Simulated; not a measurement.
## Offsets and T(E) for ZrS2/SnS2

Wanted: offsets, T(E) and decay with thickness for ZrS2/SnS2. The lead is ZrS2 1T layers and the layer set into it SnS2 1T layers, on a common net of side 3.675 Å (+0.1 % and -0.1 % against typed lattice constants near PBE's). Layer spacings come from each crystal relaxed along the normal on that net, and the joins take the mean spacing. The first steps treat the bulk crystals alone.

Calculated with an electronic-structure code; PBE+D3(BJ) DFT, plane waves, PAW files, in the first sound run; inputs show where later runs differ.

## 1. The starting structure

It takes space group P-3m1 (No. 164, trigonal). The conventional cell has a = 3.675 Å, b = 3.675 Å, c = 5.900 Å, α = 90.00°, β = 90.00°, γ = 120.00°. Nearest to S lie 3 Sn at 2.59 Å. Nearest to Sn lie 6 S at 2.59 Å. Farther neighbours and most contacts between anions are not listed.

As a file:

```cif
data_structure
_symmetry_space_group_name_H-M 'P-3m1'
_symmetry_Int_Tables_number 164
_cell_length_a 3.6750
_cell_length_b 3.6750
_cell_length_c 5.9000
_cell_angle_alpha 90.000
_cell_angle_beta 90.000
_cell_angle_gamma 120.000
_cell_volume 69.01
loop_
_atom_site_label
_atom_site_type_symbol
_atom_site_symmetry_multiplicity
_atom_site_Wyckoff_symbol
_atom_site_fract_x
_atom_site_fract_y
_atom_site_fract_z
_atom_site_occupancy
S1 S 2 d 0.33333 0.66667 0.74915 1
Sn1 Sn 1 a 0.00000 0.00000 0.00000 1
```

## 2. Relaxing along the normal, strain -0.0014, crystal SnS2 1T layers

The crystal is held to the common net and relaxed along the normal.

File input.yaml:

```yaml
crystal:
  lattice:
    - [3.675, 0.0, 0.0]
    - [-1.8375, 3.1826433589, 0.0]
    - [0.0, 0.0, 5.9]
  atoms:
    - { symbol: S, position: [0.3333333333, 0.6666666667, 0.0] }
    - { symbol: Sn, position: [0.0, 0.0, 0.2508474576] }
    - { symbol: S, position: [0.6666666667, 0.3333333333, 0.5016949153] }
kpoints:
  mp_grid: { grid: [8, 8, 4] }
scf:
  occupations: { method: fixed }
  max_iter: 120
hamiltonian:
  xc: pbe
  dispersion: d3bj
output: {}
relax:
  f_tol: 0.01
  max_steps: 40
  cell: { fix: [a, b, angles] }
```

Launch:

```console
$ dft run input.yaml --threads 4 --pin off --max-ram 10240MiB --backend cpu --events-out ev --progress --plain --runs-dir out
```

Numbers of over 12 decimals in the logs are rounded to 6 here.

Output:

```text
Engine: dft, x86_64-unknown-linux-gnu
Pseudopotentials: kind: paw
Pseudopotential: S, paw, valence charge 6, recommended cutoff 420 eV (normal), S.paw
Pseudopotential: Sn, paw, valence charge 14, recommended cutoff 420 eV (normal), Sn.paw
Functional definition: PBE
  parameter kappa = 0.804
  parameter beta = 0.066725
  exchange = pbe_x(kappa = kappa, mu = beta*pi^2/3)
  correlation = pbe_c(beta = beta)
Crystal: 3 atoms, lattice volume = 69.008 Å³
Basis set: ecut = 420 eV, 1363 PW (Γ), exchange–correlation on 50×50×80 points (8 copies of the dense FFT grid, shifted against one another)
Bands: 17, of which v1, the nominal top of the filled ones, is band 13 counted from 1 (12 counted from 0)
Symmetry: 12 space group operations
Space group: P-3m1 (ITA 164), of the structure as read, at distance tolerance 4.1e-5 Å
k-points: 35 of 256
Non-local potential: S, projectors of the file, l = 0: 2, l = 1: 2, l = 2: 2
Non-local potential: Sn, projectors of the file, l = 0: 2, l = 1: 2, l = 2: 2, l = 3: 2
PAW form: soft (Blöchl's): semilocal exchange-correlation on the pseudo side does not see the compensation charge
PAW one-centre angular grid: S, 110 points (default); XC on 64 Gauss nodes
PAW one-centre angular grid: Sn, 590 points (default); XC on 64 Gauss nodes
Initial density: superposition of atomic densities (neutral atoms: chi_scale 0, normalization atom), corrected by the library's trained network
Initial wavefunctions: pseudopotential atomic-orbital guess
Functional: x = pbe(κ = 0.804, μ = 0.219515), c = pbe(β = 0.066725)
SCF iter   1: F=—  HF=-7830.397613 eV  |F-HF|=—  |Δ(HF+E_count)|=         —  Δρ=1.11e-3  dr2=5.06e-4  ethr=1.77e-3  ⟨swp⟩=5.0  Hψ=2800  notcnv=0  defer=67
preconditioner: auto → Resta (q_TF=auto, 2.319 Å⁻¹)  ε∞=3.0  [insulator: Δε(μ)=1.391 eV  Ē_g=16.001 eV  n_scr=22 (ndim 8)  ℏωp=22.8 eV  f_vac=0.024  ε∞_Penn≈3.0]
SCF iter   2: F=—  HF=-7830.397122 eV  |F-HF|=—  |Δ(HF+E_count)|=   4.91e-4  Δρ=5.99e-4  dr2=2.23e-4  ethr=1.95e-6  ⟨swp⟩=2.0  Hψ=1400  notcnv=0  defer=70
SCF iter   3: F=—  HF=-7830.397311 eV  |F-HF|=—  |Δ(HF+E_count)|=   1.89e-4  Δρ=3.75e-4  dr2=7.76e-5  ethr=8.58e-7  ⟨swp⟩=2.0  Hψ=1120  notcnv=0  defer=70
SCF iter   4: F=—  HF=-7830.397342 eV  |F-HF|=—  |Δ(HF+E_count)|=   3.13e-5  Δρ=1.53e-4  dr2=1.35e-5  ethr=2.98e-7  ⟨swp⟩=2.2  Hψ=814  notcnv=0  defer=67
SCF iter   5: F=—  HF=-7830.397337 eV  |F-HF|=—  |Δ(HF+E_count)|=   4.76e-6  Δρ=2.99e-5  dr2=1.19e-6  ethr=5.19e-8  ⟨swp⟩=2.0  Hψ=1050  notcnv=0  defer=70
SCF iter   6: F=—  HF=-7830.397337 eV  |F-HF|=—  |Δ(HF+E_count)|=   1.82e-7  Δρ=1.95e-5  dr2=2.69e-7  ethr=4.59e-9  ⟨swp⟩=2.1  Hψ=695  notcnv=0  defer=70
SCF iter   7: F=-7830.397337 eV  HF=-7830.397337 eV  |F-HF|=2.41e-8  |Δ(HF+E_count)|=   8.95e-8  Δρ=6.07e-6  dr2=2.63e-8  ethr=3.85e-10  ⟨swp⟩=4.9  Hψ=2031  notcnv=0
SCF 1 converged in 7 iterations: F = -7830.397337 eV  dr2 = 2.63e-8
  greatest PAW one-centre occupation: 0.993 electrons in one spin orbital (limit 2), on the Sn atom at site 1 (counted from 0), in its partial waves of l = 2
relax step   1: F+E_penalty+E_count = -7830.39733704 eV  Δ(F+E_penalty+E_count) = +0.000e0 eV  max|allowed force component| = 1.201e-2 eV/Å  Δτ_max = 0.0000 Å  P = -0.479 GPa  Ω = 69.008 Å³  fix = [a, b, alpha, beta, gamma]  reactions: a -0.453, b -0.453 GPa  (7 SCF iters, dr2 threshold 1.00e-7 eV, accepted)
Crystal: 3 atoms, lattice volume = 68.232 Å³
Basis set: ecut = 420 eV, 1339 PW (Γ), exchange–correlation on 50×50×80 points (8 copies of the dense FFT grid, shifted against one another)
Initial density: handed on by an earlier stage of this run
Initial wavefunctions: those handed on with the density
iter 1 solved again at ethr=9.10e-7 eV; its pass at ethr=3.10e-3 eV (dr2=2.37e-4 eV) is discarded
SCF iter   1: F=—  HF=-7830.399026 eV  |F-HF|=—  |Δ(HF+E_count)|=         —  Δρ=7.30e-4  dr2=2.35e-4  ethr=9.10e-7  ⟨swp⟩=2.1  Hψ=3498  notcnv=0  defer=35
automatic band count: iteration 1 solves 16 bands in place of 17: the levels show a gap, and the empty bands left out lie too high to hold charge; the band table lists the bands solved (type scf.n_extra_bands for more)
preconditioner: auto → Resta (q_TF=auto, 2.323 Å⁻¹)  ε∞=3.2  [insulator: Δε(μ)=1.334 eV  Ē_g=15.528 eV  n_scr=22 (ndim 8)  ℏωp=22.9 eV  f_vac=0.019  ε∞_Penn≈3.2]
SCF iter   2: F=—  HF=-7830.399071 eV  |F-HF|=—  |Δ(HF+E_count)|=   4.45e-5  Δρ=3.86e-4  dr2=6.18e-5  ethr=9.04e-7  ⟨swp⟩=2.0  Hψ=789  notcnv=0  defer=35
SCF iter   3: F=—  HF=-7830.399083 eV  |F-HF|=—  |Δ(HF+E_count)|=   1.21e-5  Δρ=5.18e-5  dr2=2.25e-6  ethr=2.38e-7  ⟨swp⟩=2.7  Hψ=971  notcnv=0  defer=35
SCF iter   4: F=-7830.399085 eV  HF=-7830.399085 eV  |F-HF|=3.56e-7  |Δ(HF+E_count)|=   1.99e-6  Δρ=1.69e-5  dr2=2.95e-7  ethr=1.15e-9  ⟨swp⟩=5.5  Hψ=2166  notcnv=0
SCF 2 converged in 4 iterations: F = -7830.399085 eV  dr2 = 2.95e-7
relax step   2: F+E_penalty+E_count = -7830.39908510 eV  Δ(F+E_penalty+E_count) = -1.748e-3 eV  max|allowed force component| = 3.337e-3 eV/Å  Δτ_max = 0.0137 Å  P = -0.242 GPa  Ω = 68.232 Å³  energy of the carried Pulay correction = +2.005e-4 eV  fix = [a, b, alpha, beta, gamma]  reactions: a -0.289, b -0.289 GPa  (4 SCF iters, dr2 threshold 3.00e-7 eV, accepted)
Crystal: 3 atoms, lattice volume = 67.750 Å³
Basis set: ecut = 420 eV, 1315 PW (Γ), exchange–correlation on 50×50×80 points (8 copies of the dense FFT grid, shifted against one another)
iter 1 solved again at ethr=7.26e-7 eV; its pass at ethr=3.10e-3 eV (dr2=1.89e-4 eV) is discarded
SCF iter   1: F=—  HF=-7830.399372 eV  |F-HF|=—  |Δ(HF+E_count)|=         —  Δρ=5.14e-4  dr2=1.08e-4  ethr=7.26e-7  ⟨swp⟩=3.0  Hψ=3248  notcnv=0  defer=35
automatic band count: iteration 1 solves 16 bands in place of 17: the levels show a gap, and the empty bands left out lie too high to hold charge; the band table lists the bands solved (type scf.n_extra_bands for more)
preconditioner: auto → Resta (q_TF=auto, 2.326 Å⁻¹)  ε∞=3.2  [insulator: Δε(μ)=1.295 eV  Ē_g=15.528 eV  n_scr=22 (ndim 8)  ℏωp=23.0 eV  f_vac=0.017  ε∞_Penn≈3.2]
SCF iter   2: F=—  HF=-7830.399366 eV  |F-HF|=—  |Δ(HF+E_count)|=   6.48e-6  Δρ=2.77e-4  dr2=2.98e-5  ethr=4.15e-7  ⟨swp⟩=1.9  Hψ=736  notcnv=0  defer=31
SCF iter   3: F=—  HF=-7830.399407 eV  |F-HF|=—  |Δ(HF+E_count)|=   4.11e-5  Δρ=3.61e-5  dr2=1.52e-6  ethr=1.14e-7  ⟨swp⟩=2.5  Hψ=840  notcnv=0  defer=15
SCF iter   4: F=—  HF=-7830.399407 eV  |F-HF|=—  |Δ(HF+E_count)|=   8.70e-7  Δρ=1.31e-5  dr2=1.63e-7  ethr=5.85e-9  ⟨swp⟩=2.5  Hψ=904  notcnv=0  defer=16
SCF iter   5: F=-7830.399408 eV  HF=-7830.399408 eV  |F-HF|=2.08e-8  |Δ(HF+E_count)|=   3.29e-7  Δρ=3.62e-6  dr2=1.15e-8  ethr=2.13e-10  ⟨swp⟩=5.0  Hψ=2047  notcnv=0
SCF 3 converged in 5 iterations: F = -7830.399408 eV  dr2 = 1.15e-8
relax step   3: F+E_penalty+E_count = -7830.39940784 eV  Δ(F+E_penalty+E_count) = -3.227e-4 eV  max|allowed force component| = 1.470e-2 eV/Å  Δτ_max = 0.0111 Å  P = -0.185 GPa  Ω = 67.750 Å³  energy of the carried Pulay correction = +3.265e-4 eV  fix = [a, b, alpha, beta, gamma]  reactions: a -0.248, b -0.248 GPa  (5 SCF iters, dr2 threshold 5.53e-8 eV, accepted)
[...]
relax step   4: F+E_penalty+E_count = -7830.39941241 eV  Δ(F+E_penalty+E_count) = -4.563e-6 eV  max|allowed force component| = 9.460e-3 eV/Å  Δτ_max = 0.0032 Å  P = -0.106 GPa  Ω = 67.801 Å³  energy of the carried Pulay correction = +3.131e-4 eV  fix = [a, b, alpha, beta, gamma]  reactions: a -0.193, b -0.193 GPa  (4 SCF iters, dr2 threshold 1.35e-8 eV, accepted)
[...]
relax step   5: F+E_penalty+E_count = -7830.39941634 eV  Δ(F+E_penalty+E_count) = -3.931e-6 eV  max|allowed force component| = 3.362e-5 eV/Å  Δτ_max = 0.0005 Å  P = -0.147 GPa  Ω = 67.819 Å³  energy of the carried Pulay correction = +3.084e-4 eV  fix = [a, b, alpha, beta, gamma]  reactions: a -0.222, b -0.222 GPa  (3 SCF iters, dr2 threshold 1.13e-8 eV, accepted)
Initial wavefunctions: pseudopotential atomic-orbital guess (no wavefunctions were taken with the density)
iter 1 solved again at ethr=3.07e-7 eV; its pass at ethr=3.10e-3 eV (dr2=7.98e-5 eV) is discarded
SCF iter   1: F=—  HF=-7830.399109 eV  |F-HF|=—  |Δ(HF+E_count)|=         —  Δρ=1.76e-5  dr2=3.62e-8  ethr=3.07e-7  ⟨swp⟩=3.4  Hψ=4472  notcnv=0  defer=70
eigensolver tolerance schedule: the retry pair's looser diagonalisation over-reported the residual by 2205.05 of it (diagonalisation noise at 0.28 of the residual, at the tolerance the schedule requests for it); recorded, not acted on — ethr = c·dr2/N_el stays at c = 1.0e-1
preconditioner: auto → Resta (q_TF=auto, 2.325 Å⁻¹)  ε∞=3.1  [insulator: Δε(μ)=1.303 eV  Ē_g=16.027 eV  n_scr=22 (ndim 8)  ℏωp=23.0 eV  f_vac=0.019  ε∞_Penn≈3.1]
SCF iter   2: F=—  HF=-7830.399153 eV  |F-HF|=—  |Δ(HF+E_count)|=   4.34e-5  Δρ=9.17e-6  dr2=1.10e-8  ethr=1.39e-10  ⟨swp⟩=2.4  Hψ=1113  notcnv=0  defer=65
SCF iter   3: F=—  HF=-7830.399153 eV  |F-HF|=—  |Δ(HF+E_count)|=   3.53e-8  Δρ=1.39e-6  dr2=8.78e-10  ethr=4.22e-11  ⟨swp⟩=2.0  Hψ=1045  notcnv=0  defer=65
SCF iter   4: F=—  HF=-7830.399153 eV  |F-HF|=—  |Δ(HF+E_count)|=  5.11e-10  Δρ=2.68e-7  dr2=5.01e-11  ethr=3.38e-12  ⟨swp⟩=3.0  Hψ=1050  notcnv=0  defer=65
SCF iter   5: F=-7830.399153 eV  HF=-7830.399153 eV  |F-HF|=1.09e-11  |Δ(HF+E_count)|=  5.82e-11  Δρ=9.26e-8  dr2=5.60e-12  ethr=1.00e-12  ⟨swp⟩=6.1  Hψ=2592  notcnv=0
SCF 6 converged in 5 iterations: F = -7830.399153 eV  dr2 = 5.60e-12
relax step   6: F+E_penalty+E_count = -7830.39915260 eV  Δ(F+E_penalty+E_count) = +2.637e-4 eV  max|allowed force component| = 1.485e-4 eV/Å  Δτ_max = 0.0000 Å  P = -0.148 GPa  Ω = 67.819 Å³  fix = [a, b, alpha, beta, gamma]  reactions: a -0.221, b -0.221 GPa  stress off target by 1.79e-3 GPa on what of the cell is left free  SCF on the basis re-selected at this cell (its energy is not comparable with the rows above)  (5 SCF iters)
basis re-selected at this cell: Δ(F+E_penalty+E_count) = +2.637e-4 eV, ΔP = -0.001 GPa vs the last step (what re-selecting the basis moved, of the pressure what is left beyond the Pulay correction that the steps carried, after the strain that the cell walked since its last selection, with what the two solves' SCF thresholds leave and, on support functions, any second-order correction that the steps lacked; it is no m [...]
SCF converged after 5 iterations
Free energy (F): -7830.399153 eV
Harris-Foulkes:  -7830.399153 eV  (|F-HF|=1.09e-11)
Internal energy: -7830.399153 eV  (E = F + TS)
E sigma→0 (E₀):  -7830.399153 eV
Fermi energy:    6.674656 eV
--- Per-component energies (eV) ---
  E_band       = -117.525570
  E_kinetic    = 400.487165
  E_local      = -1540.660806  (includes V_loc(G=0)·N_el)
  E_nonlocal   = 27.010118
  E_hartree    = 819.631533
  E_xc         = -574.738985
  E_vxc        = -268.793504  (∫ρ·V_xc dr)
  E_paw        = -5343.164583  (= ΣΔE_a)
  E_vpaw       = -374.831599  (= ΣTr[D̂ρ^β])
  E_aug_tail   = 0.000003  (compensation charges beyond the density's cutoff)
  E_ewald      = -1617.980627
  E_disp       = -0.982971  (pairwise vdW)
  E_smearing   = -0.000000  (= −TS)
  E_closure    = -0.000000  (closes the sum)
  Σ components = -7830.399153   (vs F -7830.399153, Δ=0.00e0)
--- Forces (eV/Å), atoms counted from 1 ---
  atom   1  S     -0.00000000     0.00000000    -0.00014853
  atom   2  Sn     0.00000000     0.00000000     0.00000000
  atom   3  S     -0.00000000    -0.00000000     0.00014853
  max |Σ_I F_I| component: 3.70e-17 eV/Å
--- Stress (GPa, compression-positive) ---
       -0.221227       0.000000      -0.000000
        0.000000      -0.221227      -0.000000
       -0.000000      -0.000000      -0.001787
  P = ⅓ Tr σ = -0.1481 GPa (-1.481 kbar)
--- Relaxed structure (5 steps of the walk, 5 accepted, 1 SCFs on fresh bases) ---
  F+E_penalty+E_count = -7830.39915260 eV   max|allowed force component| = 1.485e-4 eV/Å   (the final SCF, on the basis selected at the relaxed cell)
  cell:  # Å, volume = 67.8189 Å³
    - [3.675000, 0, 0]
    - [-1.837500, 3.182643, 0]
    - [0, 0, 5.798361]
  atoms:
    - { symbol: S, position: [0.333333, 0.666667, -0.00375316] }
    - { symbol: Sn, position: [0, 0, 0.250847] }
    - { symbol: S, position: [0.666667, 0.333333, 0.505448] }
```

Elapsed: 3.1 s, on 4 threads of Intel Xeon Platinum 8488C (Sapphire Rapids), shared host; peak memory 0.44 GiB; 9.7 s of CPU time.

The steps of the relaxation:

| step | energy less that of the first step (eV) | largest force component (eV/Å) | pressure (GPa) | volume (Å³) |
| --- | --- | --- | --- | --- |
| 1 | 0.0000 | 0.0120 | -0.48 | 69.01 |
| 2 | -0.0017 | 0.0033 | -0.24 | 68.23 |
| 3 | -0.0021 | 0.0147 | -0.18 | 67.75 |
| 4 | -0.0021 | 0.0095 | -0.11 | 67.80 |
| 5 | -0.0021 | 0.0000 | -0.15 | 67.82 |
| 6* | -0.0018 | 0.0001 | -0.15 | 67.82 |

Relaxation steps marked * repeat the geometry before them on a plane-wave basis chosen anew for their cell, so energy and pressure can jump there.

The run keeps the 12 symmetry operations that it works with, so distortions that break them were not tested.

| conventional cell, symmetrised | before | after | change |
| --- | --- | --- | --- |
| a (Å) | 3.675 | 3.675 | -0.0 % |
| b (Å) | 3.675 | 3.675 | -0.0 % |
| c (Å) | 5.900 | 5.798 | -1.7 % |
| volume (Å³/atom) | 23.00 | 22.61 | -1.7 % |

The atoms that moved most (Å, as changes of fractional coordinates times the final cell):

| atom | dx | dy | dz | length |
| --- | --- | --- | --- | --- |
| S3 | 0.000 | 0.000 | 0.022 | 0.022 |
| S1 | 0.000 | 0.000 | -0.022 | 0.022 |

The relaxed structure:

```xyz
3
Lattice="3.6750 0.0000 0.0000 -1.8375 3.1826 0.0000 0.0000 0.0000 5.7984" Properties=species:S:1:pos:R:3 pbc="T T T"
S     0.0000    2.1218   -0.0218
Sn    0.0000    0.0000    1.4545
S     1.8375    1.0609    2.9308
```

This step gave:

```
free energy  : -7830.3992 eV
Fermi energy : 6.675 eV
pressure     : -0.1481 GPa
```

The relaxation ends with a largest force component of 1.5e-4 eV/Å.

## 3. Band edges, strain -0.0014, crystal SnS2 1T layers

This step: PBE DFT, plane waves, PAW files.

The band edges of this cell are searched, off the mesh as well.

File input.yaml:

```yaml
crystal:
  lattice:
    - [3.675, 0.0, 0.0]
    - [-1.8375, 3.1826433589, 0.0]
    - [0.0, 0.0, 5.7983611382]
  atoms:
    - { symbol: S, position: [0.3333333333, 0.6666666667, -0.0037531599] }
    - { symbol: Sn, position: [0.0, 0.0, 0.2508474576] }
    - { symbol: S, position: [0.6666666667, 0.3333333333, 0.5054480752] }
kpoints:
  mp_grid: { grid: [8, 8, 4] }
  band_path: { path: [VBM, CBM], npoints: 24 }
scf:
  occupations: { method: fixed }
  max_iter: 120
hamiltonian:
  xc: pbe
output:
  eigenvalues: true
checkpoint:
  write: SnS2.run
  compress: false
  write_wavefunctions: false
```

Output:

```text
[...]
Crystal: 3 atoms, lattice volume = 67.819 Å³
Basis set: ecut = 420 eV, 1327 PW (Γ)
Bands: 17, of which v1, the nominal top of the filled ones, is band 13 counted from 1 (12 counted from 0)
Symmetry: 12 space group operations
[...]
k-points: 35 of 256
[...]
SCF iter   1: F=—  HF=-7829.416668 eV  |F-HF|=—  |Δ(HF+E_count)|=         —  Δρ=1.11e-3  dr2=5.52e-4  ethr=1.77e-3  ⟨swp⟩=5.0  Hψ=2794  notcnv=0  defer=66
[...]
SCF iter   7: F=-7829.416226 eV  HF=-7829.416226 eV  |F-HF|=1.77e-8  |Δ(HF+E_count)|=   1.02e-7  Δρ=5.37e-6  dr2=2.04e-8  ethr=3.85e-10  ⟨swp⟩=6.1  Hψ=2539  notcnv=0
SCF 1 converged in 7 iterations: F = -7829.416226 eV  dr2 = 2.04e-8
[...]
NSCF: frozen V_eff on 34 k-points
[...]
SCF converged after 7 iterations
Free energy (F): -7829.416226 eV
[...]
Internal energy: -7829.416226 eV  (E = F + TS)
E sigma→0 (E₀):  -7829.416226 eV
Fermi energy:    6.674687 eV
[...]
--- Band table (eV; the first three rows and the last of 35) ---
  k-point 0: bands = [... 9 lower, 5.9068, 6.1427, 6.1427, 6.6747, 8.3347, 10.1420, 11.9354, 11.9354]
  k-point 1: bands = [... 9 lower, 5.8409, 5.8409, 6.2389, 6.2389, 9.0836, 10.1869, 11.7772, 11.7772]
  k-point 2: bands = [... 9 lower, 5.7982, 5.7982, 6.3128, 6.3128, 9.5725, 10.2181, 11.6304, 11.6304]
  k-point 34: bands = [... 9 lower, 2.6697, 3.3705, 6.1935, 6.3055, 9.3918, 11.8642, 11.9964, 13.3586]
```

Run time: 2.5 s. Hardware: 4 threads; peak memory 0.41 GiB; 7.9 s of CPU time.

Reading the cycles: dr2 is the Hartree energy of the density residual (eV), the measure of convergence; HF is the Harris–Foulkes estimate of the energy, which meets the free energy F at convergence.

This step gave:

- free energy: -7829.4162 eV
- gap on the k-mesh: 1.303 eV
- gap on path: 1.205 eV, by band count; negative where bands overlap
- edge places on path: 0, 0.9644 1/A along the path

The electronic bands at the labelled points (eV, zero at the Fermi level (highest filled level under fixed occupations); v1 is the highest filled band, c1 the lowest empty one):

| point | v4 | v3 | v2 | v1 | c1 | c2 | c3 | c4 |
| --- | --- | --- | --- | --- | --- | --- | --- | --- |
| VBM | -1.21 | -0.57 | -0.49 | 0.01 | 2.11 | 3.85 | 5.05 | 5.40 |
| halfway | -2.33 | -1.56 | -0.69 | -0.29 | 2.29 | 4.75 | 5.89 | 6.33 |
| CBM | -2.48 | -2.15 | -0.88 | -0.69 | 1.21 | 4.56 | 6.14 | 6.42 |

The electronic bands as a text plot (rows in eV, shown from -7.0 to 5.4 only; labels by their first letter):

```
    5.1 |++++++++++++++++++++++
    4.6 |               +++++++++++++++++++++++++++++++++++++++++
    4.1 |+++++++++++++++
    3.6 |
    3.1 |
    2.5 |        +++++++++++++++++++++
    2.0 |++++++++                     +++++++
    1.5 |                                    ++++++++++++++
    1.0 |                                                  ++++++
    0.5 |
    0.0 |*****************************
   -0.6 |********************************************************
   -1.1 |********         *******          **********************
   -1.6 |*****************       *******
   -2.1 |             ****************  *************************
   -2.6 |                 *******     ***************************
   -3.1 |                        ************
   -3.6 |                                    *******
   -4.2 |                                           *********
   -4.7 |                                                    ****
   -5.2 |
   -5.7 |**********************************
   -6.2 |                                  *********
   -6.7 |                                           *************
         V                                                      C
```

The searched edges give 1.20 eV, under the 1.30 eV of the mesh, which misses an edge.

(Part 1 of 4 ends here.)

[Logs are printed without paths, hosts, clocks, repeated set-up lines and the standing remarks that a program may print on its own settings, such as how far it seeks lower states.]

[Hosts, paths, dates, database ids (printed as entryN), source tags and the programs' standing remarks are cut or masked in the printed files.]
